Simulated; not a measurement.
## Pb chain started as a strip of triangles: period, moment and channels by functional

Wanted: the relaxed geometry and the open channels of the Pb chain started as a strip of triangles, by several methods.

Program: an electronic-structure code. Level of theory: DFT PBE, plane waves, PAW; relaxation of a chain's period, in the first sound run; inputs show where later runs differ. Results are calculated unless marked as measured.

## 1. The starting structure

The cell holds 2 atoms: 2 Pb. Cell: a = 9.000 Å, b = 7.500 Å, c = 2.857 Å, α = 90.0°, β = 90.0°, γ = 90.0°. Vacuum lies along a and b. The structure's axis is c.

## 2. Relaxation of atoms and period, level PBE, cutoff 420 eV

Band widths follow the bond lengths, so the chain is relaxed first. The atoms and the third cell vector are free; the box across stays fixed as vacuum. Moments are seeded so that a magnetic state can form if it lies lower. A Fermi-Dirac smearing is set since the result may be a metal. The pressure printed is a third of the stress's trace over the whole box, vacuum included; only the stress along the axis is relaxed.

Contents of input.yaml:

```yaml
crystal:
  lattice:
    - [9.0, 0.0, 0.0]
    - [0.0, 7.5, 0.0]
    - [0.0, 0.0, 2.85722]
  atoms:
    - { symbol: Pb, position: [0.364382222, 0.5, 0.0], spin: 0.5 }
    - { symbol: Pb, position: [0.635617778, 0.5, 0.5], spin: 0.5 }
magnetization:
  spin_polarized: true
kpoints:
  mp_grid: { grid: [1, 1, 28] }
scf:
  occupations: { method: fermi_dirac, width: 0.05 }
hamiltonian:
  xc: pbe
relax:
  cell: { fix: [a, b, alpha, beta, gamma] }
  max_steps: 60
```

The run is started by

```console
dft run input.yaml --threads 4 --pin off --max-ram 8192MiB --backend cpu --events-out ev --progress --plain --runs-dir out
```

Numbers of over 12 decimals in the logs are rounded to 6 here.

The log of the run:

```text
Engine: dft, aarch64-unknown-linux-gnu
Pseudopotentials: kind: paw
Pseudopotential: Pb, paw, valence charge 14, recommended cutoff 420 eV (normal), Pb.paw
Functional definition: PBE
  parameter kappa = 0.804
  parameter beta = 0.066725
  exchange = pbe_x(kappa = kappa, mu = beta*pi^2/3)
  correlation = pbe_c(beta = beta)
Crystal: 2 atoms, lattice volume = 192.862 Å³
Basis set: ecut = 420 eV, 3771 PW (Γ), exchange–correlation on 128×108×40 points (8 copies of the dense FFT grid, shifted against one another)
Bands: 19, of which v1, the nominal top of the filled ones, is band 14 counted from 1 (13 counted from 0)
Symmetry: 8 space group operations
Space group: Pmma (ITA 51), of the structure as read, at distance tolerance 5.8e-5 Å
Magnetic group: BNS 51.289 (UNI 387), of the structure as read, at distance tolerance 5.8e-5 Å
k-points: 15 of 28
Non-local potential: Pb, projectors of the file, l = 0: 2, l = 1: 2, l = 2: 2, l = 3: 2
PAW form: soft (Blöchl's): semilocal exchange-correlation on the pseudo side does not see the compensation charge
PAW one-centre angular grid: Pb, 590 points (default); XC on 64 Gauss nodes
Initial density: superposition of atomic densities (neutral atoms: chi_scale 0, normalization atom)
Starting moments: Σ|m| = 1 μB on 2 of 2 sites
Initial wavefunctions: pseudopotential atomic-orbital guess
Functional: x = pbe(κ = 0.804, μ = 0.219515), c = pbe(β = 0.066725)
iter 1 solved again at ethr=2.07e-3 eV; its pass at ethr=3.10e-3 eV (dr2=5.80e-1 eV) is discarded
SCF iter   1: F=—  HF=-23810.827097 eV  |F-HF|=—  |Δ(HF+E_count)|=         —  Δρ=1.25e-2 (↑1.25e-2 ↓1.13e-2)  dr2=5.89e-1  dr2_m=2.01e-1  M=0.148 μB ∫|m|=0.148 μB  β_m=0.30  ethr=2.07e-3  ⟨swp⟩=1.0  Hψ=4367  notcnv=0
preconditioner: auto → Resta (q_TF=auto, 1.978 Å⁻¹)  ε∞=1.7  [insulator: Δε(μ)=0.121 eV  Ē_g=17.150 eV  σ=0.050 eV  W_gap=0.50  n_scr=20 (ndim 8)  ℏωp=14.1 eV  f_vac=0.533  D(μ)=1.61/eV (n_scr^D=8)  ε∞_Penn≈1.7  vacuum switching on, ρ_ref=2.1e-2 e/Å³]
spin=Collinear: Resta preconditioning applied to the charge; magnetization (m = ρ↑ − ρ↓) channel mixes plain (no charge-response kernel on spin).
SCF iter   2: F=—  HF=-23810.720833 eV  |F-HF|=—  |Δ(HF+E_count)|=   1.06e-1  Δρ=8.78e-3 (↑8.78e-3 ↓7.95e-3)  dr2=1.98e-1  dr2_m=1.02e-1  M=0.107 μB ∫|m|=0.107 μB  β_m=0.30  ethr=2.07e-3  ⟨swp⟩=2.6  Hψ=727  notcnv=0
preconditioner: auto → LDOS  [metal: Δε(μ)=0.027 eV  Ē_g=17.000 eV  σ=0.050 eV  W_gap=0.13  n_scr=20 (ndim 8)  ℏωp=14.1 eV  f_vac=0.546  D(μ)=1.64/eV (n_scr^D=8)]
spin=Collinear: LDOS preconditioning applied to the charge; magnetization (m = ρ↑ − ρ↓) channel mixes plain (no charge-response kernel on spin).
SCF iter   3: F=—  HF=-23810.673592 eV  |F-HF|=—  |Δ(HF+E_count)|=   4.72e-2  Δρ=5.74e-3 (↑5.61e-3 ↓5.74e-3)  dr2=2.34e-2  dr2_m=5.38e-2  M=0.054 μB ∫|m|=0.055 μB  β_m=0.30  ethr=7.09e-4  ⟨swp⟩=3.5  Hψ=1073  notcnv=0
SCF iter   4: F=—  HF=-23810.677069 eV  |F-HF|=—  |Δ(HF+E_count)|=   3.48e-3  Δρ=4.12e-3 (↑3.75e-3 ↓4.12e-3)  dr2=1.97e-3  dr2_m=2.69e-2  M=0.045 μB ∫|m|=0.045 μB  β_m=0.30  ethr=8.35e-5  ⟨swp⟩=3.2  Hψ=1175  notcnv=0
SCF iter   5: F=—  HF=-23810.681161 eV  |F-HF|=—  |Δ(HF+E_count)|=   4.09e-3  Δρ=2.82e-3 (↑2.73e-3 ↓2.82e-3)  dr2=6.42e-4  dr2_m=1.35e-2  M=0.036 μB ∫|m|=0.036 μB  β_m=0.30  ethr=7.05e-6  ⟨swp⟩=2.8  Hψ=1085  notcnv=0
SCF iter   6: F=—  HF=-23810.683378 eV  |F-HF|=—  |Δ(HF+E_count)|=   2.22e-3  Δρ=2.01e-3 (↑2.01e-3 ↓1.92e-3)  dr2=5.18e-5  dr2_m=6.81e-3  M=0.029 μB ∫|m|=0.029 μB  β_m=0.30  ethr=2.29e-6  ⟨swp⟩=2.0  Hψ=792  notcnv=0
SCF iter   7: F=—  HF=-23810.684471 eV  |F-HF|=—  |Δ(HF+E_count)|=   1.09e-3  Δρ=1.40e-3 (↑1.39e-3 ↓1.40e-3)  dr2=5.30e-6  dr2_m=3.44e-3  M=0.023 μB ∫|m|=0.023 μB  β_m=0.30  ethr=1.85e-7  ⟨swp⟩=2.5  Hψ=1113  notcnv=0
Mixer restart at iter 7: flushing history
spin-set hold released at iteration 7 (site moments contracting): the magnetisation degrees of freedom join the quasi-Newton model from the next iteration; the mixer history was flushed
SCF iter   8: F=—  HF=-23810.685030 eV  |F-HF|=—  |Δ(HF+E_count)|=   5.59e-4  Δρ=9.93e-4 (↑9.93e-4 ↓9.93e-4)  dr2=3.08e-6  dr2_m=1.74e-3  M=0.018 μB ∫|m|=0.018 μB  β_m=0.65  ethr=1.89e-8  ⟨swp⟩=2.3  Hψ=821  notcnv=0
SCF iter   9: F=—  HF=-23810.685692 eV  |F-HF|=—  |Δ(HF+E_count)|=   6.62e-4  Δρ=4.80e-5 (↑4.80e-5 ↓4.62e-5)  dr2=2.76e-7  dr2_m=3.90e-6  M=0.004 μB ∫|m|=0.005 μB  β_m=0.82  ethr=1.10e-8  ⟨swp⟩=3.0  Hψ=1105  notcnv=0
SCF iter  10: F=—  HF=-23810.685697 eV  |F-HF|=—  |Δ(HF+E_count)|=   5.25e-6  Δρ=2.37e-5 (↑2.37e-5 ↓2.24e-5)  dr2=5.07e-8  dr2_m=9.34e-7  M=0.002 μB ∫|m|=0.002 μB  β_m=0.91  ethr=3.57e-10  ⟨swp⟩=5.9  Hψ=2431  notcnv=0
SCF iter  11: F=—  HF=-23810.685701 eV  |F-HF|=—  |Δ(HF+E_count)|=   4.14e-6  Δρ=5.29e-6 (↑3.46e-6 ↓5.29e-6)  dr2=1.88e-7  dr2_m=1.06e-8  M=0.000 μB ∫|m|=0.000 μB  β_m=0.76  ethr=1.81e-10  ⟨swp⟩=5.9  Hψ=2409  notcnv=0
SCF iter  12: F=—  HF=-23810.685701 eV  |F-HF|=—  |Δ(HF+E_count)|=   7.30e-9  Δρ=1.52e-6 (↑1.52e-6 ↓1.19e-6)  dr2=2.99e-9  dr2_m=3.01e-9  M=0.000 μB ∫|m|=0.000 μB  β_m=0.86  ethr=1.81e-10  ⟨swp⟩=2.9  Hψ=2191  notcnv=0
SCF iter  13: F=—  HF=-23810.685701 eV  |F-HF|=—  |Δ(HF+E_count)|=   1.09e-8  Δρ=3.69e-7 (↑3.69e-7 ↓3.09e-7)  dr2=3.57e-10  dr2_m=1.03e-10  M=0.000 μB ∫|m|=0.000 μB  β_m=0.77  ethr=1.07e-11  ⟨swp⟩=3.9  Hψ=1606  notcnv=0
SCF iter  14: F=-23810.685701 eV  HF=-23810.685701 eV  |F-HF|=1.09e-11  |Δ(HF+E_count)|=  2.62e-10  Δρ=5.42e-8 (↑5.38e-8 ↓5.42e-8)  dr2=9.64e-12  dr2_m=4.00e-12  M=0.000 μB ∫|m|=0.000 μB  ethr=1.27e-12  ⟨swp⟩=3.0  Hψ=1191  notcnv=0
WARN: the starting moments were not kept: the SCF closed with an absolute magnetisation of 3.9e-6 μB, where they sum to 1 μB in size (2 sites). That is at most 0.1 of that sum. Measured as dr2_m measures the in/out step, that magnetisation stands 1.0e-12 eV from none, at or under the dr2_threshold of 1.0e-7 eV: it is no larger than a step whose dr2_m would equal this threshold. The system may hold no moment; this SCF [...]
SCF 1 converged in 14 iterations: F = -23810.685701 eV  dr2 = 9.64e-12
  greatest PAW one-centre occupation: 0.978 electrons in one spin orbital (limit 2), on the Pb atom at site 1 (counted from 0), in its partial waves of l = 2
relax step   1: F+E_penalty+E_count = -23810.68570144 eV  Δ(F+E_penalty+E_count) = +0.000e0 eV  max|allowed force component| = 2.869e0 eV/Å  Δτ_max = 0.0000 Å  P = +4.863 GPa  Ω = 192.862 Å³  fix = [a, b, alpha, beta, gamma]  reactions: a +5.161, b +0.355 GPa  (14 SCF iters, dr2 threshold 1.00e-7 eV, accepted)
Crystal: 2 atoms, lattice volume = 198.527 Å³
[...]
SCF 3 converged in 7 iterations: F = -23811.536522 eV  dr2 = 3.38e-10
  greatest PAW one-centre occupation: 0.979 electrons in one spin orbital (limit 2), on the Pb atom at site 1 (counted from 0), in its partial waves of l = 2
relax step   3: F+E_penalty+E_count = -23811.53652236 eV  Δ(F+E_penalty+E_count) = -1.520e-1 eV  max|allowed force component| = 3.937e-2 eV/Å  Δτ_max = 0.0047 Å  P = +0.514 GPa  Ω = 205.785 Å³  energy of the carried Pulay correction = -5.974e-4 eV  fix = [a, b, alpha, beta, gamma]  reactions: a -0.998, b +0.369 GPa  (7 SCF iters, dr2 threshold 2.00e-7 eV, accepted)
[...]
relax step   4: F+E_penalty+E_count = -23811.59103456 eV  Δ(F+E_penalty+E_count) = -5.451e-2 eV  max|allowed force component| = 4.006e-2 eV/Å  Δτ_max = 0.0139 Å  P = -0.028 GPa  Ω = 212.683 Å³  energy of the carried Pulay correction = -8.913e-4 eV  fix = [a, b, alpha, beta, gamma]  reactions: a -0.921, b +0.353 GPa  (8 SCF iters, dr2 threshold 2.00e-7 eV, accepted)
[...]
relax step   5: F+E_penalty+E_count = -23811.59560049 eV  Δ(F+E_penalty+E_count) = -4.566e-3 eV  max|allowed force component| = 2.992e-2 eV/Å  Δτ_max = 0.0074 Å  P = -0.121 GPa  Ω = 214.767 Å³  energy of the carried Pulay correction = -9.770e-4 eV  fix = [a, b, alpha, beta, gamma]  reactions: a -0.869, b +0.343 GPa  (7 SCF iters, dr2 threshold 2.00e-7 eV, accepted)
[...]
relax step   6: F+E_penalty+E_count = -23811.59635487 eV  Δ(F+E_penalty+E_count) = -7.544e-4 eV  max|allowed force component| = 3.128e-2 eV/Å  Δτ_max = 0.0133 Å  P = -0.116 GPa  Ω = 216.184 Å³  energy of the carried Pulay correction = -1.034e-3 eV  fix = [a, b, alpha, beta, gamma]  reactions: a -0.708, b +0.334 GPa  (7 SCF iters, dr2 threshold 6.68e-8 eV, accepted)
[...]
relax step   7: F+E_penalty+E_count = -23811.59649494 eV  Δ(F+E_penalty+E_count) = -1.401e-4 eV  max|allowed force component| = 2.212e-3 eV/Å  Δτ_max = 0.0048 Å  P = -0.153 GPa  Ω = 216.198 Å³  energy of the carried Pulay correction = -1.035e-3 eV  fix = [a, b, alpha, beta, gamma]  reactions: a -0.785, b +0.335 GPa  (6 SCF iters, dr2 threshold 6.12e-8 eV, accepted)
Basis set: ecut = 420 eV, 4237 PW (Γ), exchange–correlation on 128×108×48 points (8 copies of the dense FFT grid, shifted against one another)
Initial wavefunctions: pseudopotential atomic-orbital guess (no wavefunctions were taken with the density)
iter 1 solved again at ethr=1.13e-7 eV; its pass at ethr=3.10e-3 eV (dr2=3.16e-5 eV) is discarded
SCF iter   1: F=—  HF=-23811.597869 eV  |F-HF|=—  |Δ(HF+E_count)|=         —  Δρ=2.90e-5 (↑2.90e-5 ↓2.90e-5)  dr2=9.54e-7  dr2_m=2.51e-11  M=-0.000 μB ∫|m|=0.000 μB  β_m=0.30  ethr=1.13e-7  ⟨swp⟩=3.7  Hψ=5198  notcnv=0
preconditioner: auto → Resta (q_TF=auto, 1.941 Å⁻¹)  ε∞=1.7  [insulator: Δε(μ)=0.314 eV  Ē_g=16.085 eV  σ=0.050 eV  W_gap=0.57  n_scr=20 (ndim 8)  ℏωp=13.4 eV  f_vac=0.543  D(μ)=1.81/eV (n_scr^D=8)  ε∞_Penn≈1.7  vacuum switching on, ρ_ref=1.9e-2 e/Å³]
spin=Collinear: Resta preconditioning applied to the charge; magnetization (m = ρ↑ − ρ↓) channel mixes plain (no charge-response kernel on spin).
SCF iter   2: F=—  HF=-23811.597885 eV  |F-HF|=—  |Δ(HF+E_count)|=   1.54e-5  Δρ=2.05e-5 (↑2.05e-5 ↓2.05e-5)  dr2=4.53e-7  dr2_m=1.53e-11  M=-0.000 μB ∫|m|=0.000 μB  β_m=0.61  ethr=3.41e-9  ⟨swp⟩=2.7  Hψ=722  notcnv=0
SCF iter   3: F=—  HF=-23811.597913 eV  |F-HF|=—  |Δ(HF+E_count)|=   2.82e-5  Δρ=1.89e-6 (↑1.89e-6 ↓1.88e-6)  dr2=7.33e-9  dr2_m=9.32e-13  M=-0.000 μB ∫|m|=0.000 μB  β_m=0.62  ethr=1.62e-9  ⟨swp⟩=2.7  Hψ=1114  notcnv=0
SCF iter   4: F=—  HF=-23811.597913 eV  |F-HF|=—  |Δ(HF+E_count)|=   4.18e-7  Δρ=2.73e-7 (↑2.70e-7 ↓2.73e-7)  dr2=8.58e-10  dr2_m=2.11e-13  M=-0.000 μB ∫|m|=0.000 μB  β_m=0.56  ethr=2.62e-11  ⟨swp⟩=2.2  Hψ=1000  notcnv=0
SCF iter   5: F=—  HF=-23811.597909 eV  |F-HF|=—  |Δ(HF+E_count)|=   4.87e-6  Δρ=1.39e-7 (↑1.39e-7 ↓1.36e-7)  dr2=8.22e-11  dr2_m=1.04e-13  M=-0.000 μB ∫|m|=0.000 μB  β_m=0.73  ethr=3.07e-12  ⟨swp⟩=3.0  Hψ=1116  notcnv=0
SCF iter   6: F=-23811.597909 eV  HF=-23811.597909 eV  |F-HF|=4.00e-11  |Δ(HF+E_count)|=  4.04e-10  Δρ=2.24e-8 (↑2.24e-8 ↓2.13e-8)  dr2=2.75e-12  dr2_m=1.14e-14  M=-0.000 μB ∫|m|=0.000 μB  ethr=1.00e-12  ⟨swp⟩=6.1  Hψ=2501  notcnv=0
the starting moments were not kept: the SCF closed with an absolute magnetisation of 2.8e-7 μB, where they sum to 1 μB in size (2 sites). That is at most 0.1 of that sum. Measured as dr2_m measures the in/out step, that magnetisation stands 3.1e-15 eV from none, at or under the dr2_threshold of 2.0e-11 eV: it is no larger than a step whose dr2_m would equal this threshold.
SCF 8 converged in 6 iterations: F = -23811.597909 eV  dr2 = 2.75e-12
relax step   8: F+E_penalty+E_count = -23811.59790862 eV  Δ(F+E_penalty+E_count) = -1.414e-3 eV  max|allowed force component| = 2.366e-3 eV/Å  Δτ_max = 0.0000 Å  P = -0.144 GPa  Ω = 216.198 Å³  fix = [a, b, alpha, beta, gamma]  reactions: a -0.785, b +0.336 GPa  stress off target by 1.57e-2 GPa on what of the cell is left free  SCF on the basis re-selected at this cell (its energy is not comparable with the rows above)  (6 SCF iters)
basis re-selected at this cell: Δ(F+E_penalty+E_count) = -1.414e-3 eV, ΔP = +0.009 GPa vs the last step (what re-selecting the basis moved, of the pressure what is left beyond the Pulay correction that the steps carried, after the strain that the cell walked since its last selection, with what the two solves' SCF thresholds leave and, on support functions, any second-order correction that the steps lacked; it is no measure of the basis error at this ecutwfc). The dense FFT grid was sized anew with the basis: this SCF ran on 64×54×24 points, the steps before it on 64×54×20, so part of this shift can come from that change (see relax.cell in the input reference). [rest of the remark cut]
SCF converged after 6 iterations
Magnetization: -0.0000 μB (14.0000 up, 14.0000 down)
Absolute magnetization: 0.0000 μB (∫|ρ↑−ρ↓|, with the PAW one-centre terms)
Spin contamination: 0.0000 ħ² per cell (⟨S²⟩ above its minimum at these occupations)
Per-site moments (μB) at R_I (Å): [(-4.6018928249568464e-8, 1.317114), (-4.6018928224573846e-8, 1.317114)]
Free energy (F): -23811.597909 eV
Harris-Foulkes:  -23811.597909 eV  (|F-HF|=4.00e-11)
Internal energy: -23811.584197 eV  (E = F + TS)
E sigma→0 (E₀):  -23811.591053 eV
Entropy (-TS):   -0.013712 eV (-6.856 meV/atom)
Fermi energy:    0.201309 eV
--- Per-component energies (eV) ---
  E_band       = -365.563493
  E_kinetic    = 576.166987
  E_local      = -5051.606630  (includes V_loc(G=0)·N_el)
  E_nonlocal   = 699.026513
  E_hartree    = 2171.523714
  E_xc         = -439.168785
  E_vxc        = -261.655058  (∫ρ·V_xc dr)
  E_paw        = -20811.716498  (= ΣΔE_a)
  E_vpaw       = -670.542776  (= ΣTr[D̂ρ^β])
  E_aug_tail   = 0.000096  (compensation charges beyond the density's cutoff)
  E_ewald      = -955.809594
  E_smearing   = -0.013712  (= −TS)
  E_closure    = -0.000000  (closes the sum)
  Σ components = -23811.597909   (vs F -23811.597909, Δ=0.00e0)
--- Forces (eV/Å), atoms counted from 1 ---
  atom   1  Pb     0.00236614     0.00000000     0.00000000
  atom   2  Pb    -0.00236614     0.00000000     0.00000000
  max |Σ_I F_I| component: 4.34e-19 eV/Å
--- Stress (GPa, compression-positive) ---
       -0.784823       0.000000       0.000000
        0.000000       0.336057       0.000000
        0.000000       0.000000       0.015701
  P = ⅓ Tr σ = -0.1444 GPa (-1.444 kbar)
--- Relaxed structure (7 steps of the walk, 7 accepted, 1 SCFs on fresh bases) ---
  F+E_penalty+E_count = -23811.59790862 eV   max|allowed force component| = 2.366e-3 eV/Å   (the final SCF, on the basis selected at the relaxed cell)
  cell:  # Å, volume = 216.1982 Å³
    - [9.0, 0.0, 0.0]
    - [0.0, 7.5, 0.0]
    - [0.0, 0.0, 3.202936]
  atoms:
    - { symbol: Pb, position: [0.346536, 0.5, 0.0] }
    - { symbol: Pb, position: [0.653464, 0.5, 0.5] }
```

The job ended after 16 s (4 threads of Arm Neoverse V2, shared host; peak memory 0.53 GiB; 61 s of CPU time).

The steps of the relaxation:

```tsv
step	energy less that of the first step (eV)	largest force component (eV/Å)	pressure (GPa)	volume (Å³)
1	0.0000	2.8687	4.86	192.86
2	-0.6988	0.0516	1.37	198.53
3	-0.8508	0.0394	0.51	205.79
4	-0.9053	0.0401	-0.03	212.68
5	-0.9099	0.0299	-0.12	214.77
6	-0.9107	0.0313	-0.12	216.18
7	-0.9108	0.0022	-0.15	216.20
8*	-0.9122	0.0024	-0.14	216.20
```

Relaxation steps marked * repeat the geometry before them on a plane-wave basis chosen anew for their cell, so energy and pressure can jump there.

The run keeps the 8 symmetry operations that it works with, so distortions that break them were not tested.

```tsv
cell as run	before	after	change
c (Å)	2.857	3.203	+12.1 %
```

The atoms that moved most (Å, along periodic axes as changes of fractional coordinates times the final cell, across vacuum about the mean position):

```tsv
atom	dx	dy	dz	length
Pb1	-0.161	0.000	0.000	0.161
Pb2	0.161	0.000	0.000	0.161
```

The relaxed structure:

```xyz
2
Lattice="9.0000 0.0000 0.0000 0.0000 7.5000 0.0000 0.0000 0.0000 3.2029" Properties=species:S:1:pos:R:3
Pb    3.1188    3.7500    0.0000
Pb    5.8812    3.7500    1.6015
```

This step gave:

```
energy at zero smearing    : -23811.5911 eV
cell length along the wire : 3.203 Å
```

The cell's length comes to 3.203 Å with no moment. That is +12 % against the start, more than a small adjustment.

The cell grew by 12.1 % in its periodic edges. First to last step the energy falls by 0.912 eV, across changes of basis; the largest move, 0.16 Å, is that of Pb1 and 1 other atom alike.

(Part 1 of 3 ends here.)

[Logs are printed without paths, hosts, clocks, repeated set-up lines and the standing remarks that a program may print on its own settings, such as how far it seeks lower states.]

[Hosts, paths, dates, database ids (printed as entryN), source tags and the programs' standing remarks are cut or masked in the printed files.]
